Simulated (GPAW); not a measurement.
# In2Te2 monolayer: work function by functional and basis, part 2 of 2

Aim: the work function of both faces of In2Te2 monolayer, and its spread over functionals and bases. Where a layer proves gapped, the work function hangs on where the smearing puts the Fermi level, and the band edges take its place.

GPAW 26.7.0; GPAW, PAW setups; layer in a repeated cell with vacuum, relaxation of atoms and in-plane cell (the session's first sound run).

So far, upper work function (eV): step 3 (the slab's potential, PBE, GPAW) 4.67; step 6 (self-consistent run: xc = "RPBE") 4.56; step 7 (OptPBE vdW: xc = "optPBE-vdW", GPAW, PAW setups, GPAW) 4.89; step 8 (self-consistent run: xc = "vdW-DF2", GPAW, PAW setups, GPAW) 5.06; step 9 (real-space grid: mode = "fd", PBE, GPAW) 4.67.

## Step 10: Atomic orbitals: mode = "lcao"

Level of this step: GPAW, PAW setups; slab in vacuum (GPAW).

Atom-centred orbitals end a few angstrom from the surface, which tests how much the density's tail matters.

The input, run.py:

```python
import json
import numpy as np
from ase import Atoms
from gpaw import GPAW

slab = Atoms(
    ['Te', 'In', 'In', 'Te'],
    positions=[
        [-0.00000, 2.52067, 8.00000],
        [-0.00000, 0.00000, 9.38422],
        [0.00000, 0.00000, 12.20074],
        [0.00000, 2.52067, 13.58494]],
    cell=[[4.36592, -0.0, 0.0], [-2.18296, 3.781, 0.0], [0.0, 0.0, 21.5849]],
    pbc=[True, True, False])

slab.calc = GPAW(mode='lcao', basis='dzp', h=0.18, xc='PBE', kpts={'size': (9, 9, 1), 'gamma': True},
                 occupations={'name': 'fermi-dirac', 'width': 0.05}, nbands='120%',
                 convergence={'density': 1e-05}, maxiter=200,
                 poissonsolver={'dipolelayer': 'xy'},
                 symmetry={'tolerance': 1e-3}, txt='slab.txt')
result = {}
energy = slab.get_potential_energy()
fermi = slab.calc.get_fermi_level()
v = slab.calc.get_electrostatic_potential().mean((0, 1)) - fermi
n = slab.calc.get_pseudo_density().mean((0, 1))
L = slab.cell[2, 2]
z = np.arange(len(v)) * L / len(v)
low, high = slab.positions[:, 2].min(), slab.positions[:, 2].max()
below, above = np.interp([low - 5.8, high + 5.8], z, v)
slopes = [np.interp(x, z, np.gradient(v, z)) for x in (low - 5.8, high + 5.8)]
eps = np.array([[slab.calc.get_eigenvalues(k, s) for k in range(len(slab.calc.get_ibz_k_points()))]
                for s in range(slab.calc.get_number_of_spins())]) - fermi
top, bottom = eps[eps < 0].max(), eps[eps > 0].min()
dipole = slab.get_dipole_moment()[2]
print(f'energy {energy:.4f} eV, Fermi level {fermi:.4f} eV, dipole {dipole:.5f} e A')
print(f'potential 5.8 A off the faces, from the Fermi level: lower {below:.4f} eV, upper {above:.4f} eV')
print(f'slope of the potential there: lower {slopes[0]:.5f}, upper {slopes[1]:.5f} eV/A')
print(f'nearest levels on the mesh: {top:.4f} and {bottom:.4f} eV')
print('magnetic moment', round(slab.get_magnetic_moment(), 3))
result.update(energy=energy, fermi=fermi, dipole=dipole, below=below, above=above, slopes=slopes, edges=[top, bottom],
              z=z.tolist(), v=v.tolist(), n=n.tolist(), positions=slab.positions.tolist(),
              forces=slab.get_forces(apply_constraint=False).tolist(), moments=slab.get_magnetic_moments().tolist())
json.dump(result, open('result.json', 'w'))
```

Started as:

```bash
OMP_NUM_THREADS=1 OPENBLAS_NUM_THREADS=1 python run.py
```

The program printed:

```text
energy -12.0090 eV, Fermi level -4.4061 eV, dipole 0.00071 e A
potential 5.8 A off the faces, from the Fermi level: lower 4.4102 eV, upper 4.4020 eV
slope of the potential there: lower -0.00000, upper -0.00000 eV/A
nearest levels on the mesh: -0.7409 and 0.6368 eV
magnetic moment 0.0
```

Elapsed: 36 s, on 1 thread of Arm Neoverse V2, shared host; peak memory 0.32 GiB.

This step gave:

```yaml
dipole_along_the_normal: 7.09e-4 e·Å
levels_nearest_the_fermi_level_on_the_mesh: -0.7409, 0.6368 eV from the Fermi level
upper_work_function: 4.402 eV
lower_work_function: 4.410 eV
upper_ionisation_energy: 5.143 eV
```

Electrostatic potential energy of an electron (without an applied field's), less the Fermi level, planar mean against z:

z (Å), electrostatic potential energy of an electron (without an applied field's), less the Fermi level, planar mean (eV) and a bar from the least value:
```
      0.0        4.4 ##############################
      0.5        4.4 ##############################
      1.0        4.4 ##############################
      1.5        4.4 ##############################
      2.0        4.4 ##############################
      2.5        4.4 ##############################
      3.0        4.4 ##############################
      3.5        4.4 ##############################
      4.0        4.4 ##############################
      4.5        4.4 ##############################
      5.0        4.4 ##############################
      5.5        4.4 ##############################
      6.0        4.3 ##############################
      6.5        3.9 #############################
      7.0        1.9 ##########################
      7.5       -4.9 ##############
      8.0      -13.1 
      8.5       -7.9 #########
      9.0       -8.0 #########
      9.5      -10.0 #####
     10.0       -2.2 ###################
     10.5        1.9 ##########################
     11.0        2.2 ##########################
     11.5       -1.1 #####################
     12.0       -9.0 #######
     12.5       -8.9 #######
     13.0       -7.1 ##########
     13.5      -13.0 
     14.0       -6.6 ###########
     14.5        1.2 ########################
     15.0        3.7 #############################
     15.5        4.3 ##############################
     16.0        4.4 ##############################
     16.5        4.4 ##############################
     17.0        4.4 ##############################
     17.5        4.4 ##############################
     18.0        4.4 ##############################
     18.5        4.4 ##############################
     19.0        4.4 ##############################
     19.5        4.4 ##############################
     20.0        4.4 ##############################
     20.5        4.4 ##############################
     21.0        4.4 ##############################
```

The highest filled level lies 0.741 eV under the Fermi level, so the ionisation energy from the upper face is 4.402 + 0.741 = 5.143 eV, against 5.417 eV in the base run.

## Step 11: The ladder

Times are for 1 thread of Arm Neoverse V2, shared host. The runs compared:

| no. | run | upper ionisation energy (eV) | time | memory (GiB) |
| --- | --- | --- | --- | --- |
| 1 | pw | 5.417 | 42 s | 0.25 |
| 2 | LDA | 5.641 | 41 s | 0.24 |
| 3 | revPBE | 5.333 | 42 s | 0.25 |
| 4 | RPBE | 5.340 | 43 s | 0.25 |
| 5 | optPBE vdW | 5.633 | 47 s | 0.47 |
| 6 | vdW DF2 | 5.760 | 49 s | 0.47 |
| 7 | fd | 5.419 | 2.2 min | 0.7 |
| 8 | lcao | 5.143 | 36 s | 0.32 |

## Step 12: Side by side

Results and costs are gathered.

This step: comparison of work functions, dipole and cost (GPAW 26.7.0).

Ladder, by row:

| step | code | work function, upper (eV) | work function, lower (eV) | dipole (e Å) | wall time (s) | peak memory (GiB) | threads |
| --- | --- | --- | --- | --- | --- | --- | --- |
| pw | GPAW | 4.673 | 4.681 | 9.21e-5 | 42.08 | 0.25 | 1 |
| LDA | GPAW | 4.967 | 4.975 | 8.74e-5 | 40.99 | 0.24 | 1 |
| revPBE | GPAW | 4.562 | 4.57 | 9.30e-5 | 42.28 | 0.25 | 1 |
| RPBE | GPAW | 4.562 | 4.57 | 9.35e-5 | 42.55 | 0.25 | 1 |
| optPBE-vdW | GPAW | 4.89 | 4.898 | 9.18e-5 | 46.96 | 0.47 | 1 |
| vdW-DF2 | GPAW | 5.064 | 5.072 | 9.20e-5 | 49.28 | 0.47 | 1 |
| fd | GPAW | 4.672 | 4.68 | 7.07e-4 | 131.9 | 0.7 | 1 |
| lcao | GPAW | 4.402 | 4.41 | 7.09e-4 | 35.9 | 0.32 | 1 |

## Step 13: Outcome

* work function, upper and lower face (Fermi level placed in the gap by the smearing): 4.673 and 4.681 eV
* ionisation energy from the upper face (highest filled level on the mesh): 5.42 eV
* electron affinity from the upper face (lowest empty Kohn-Sham level on the mesh): 4.04 eV
* dipole along the normal: 9.2e-5 e Å, near the numerical noise

With plane waves and PBE the ionisation energy from the upper face is 5.42 eV and the Kohn-Sham electron affinity 4.04 eV. The levels nearest the Fermi level on the mesh lie 1.38 eV apart, so the slab is gapped there: the smearing puts the Fermi level inside the gap, and from either face the ionisation energy is the work function plus 0.74 eV. Both are Kohn-Sham levels on the mesh, and semilocal gaps are too small, so the affinity tends to come out too large and the ionisation energy too small. Work functions of a gapped slab move with the place of the Fermi level in the gap; over the runs without a planted fault the highest filled level on the mesh lies 5.14 (lcao) to 5.76 eV (vdW-DF2) under the upper vacuum level. With elements this heavy, spin-orbit coupling can move band edges by tenths of an eV. The layer's cell and atoms come from the relaxation; spin-orbit coupling and temperature are left out.

[Logs are printed without paths, hosts, clocks, repeated set-up lines and the standing remarks that a program may print on its own settings, such as how far it seeks lower states.]

[Hosts, paths, dates, database ids (printed as entryN), source tags and the programs' standing remarks are cut or masked in the printed files.]
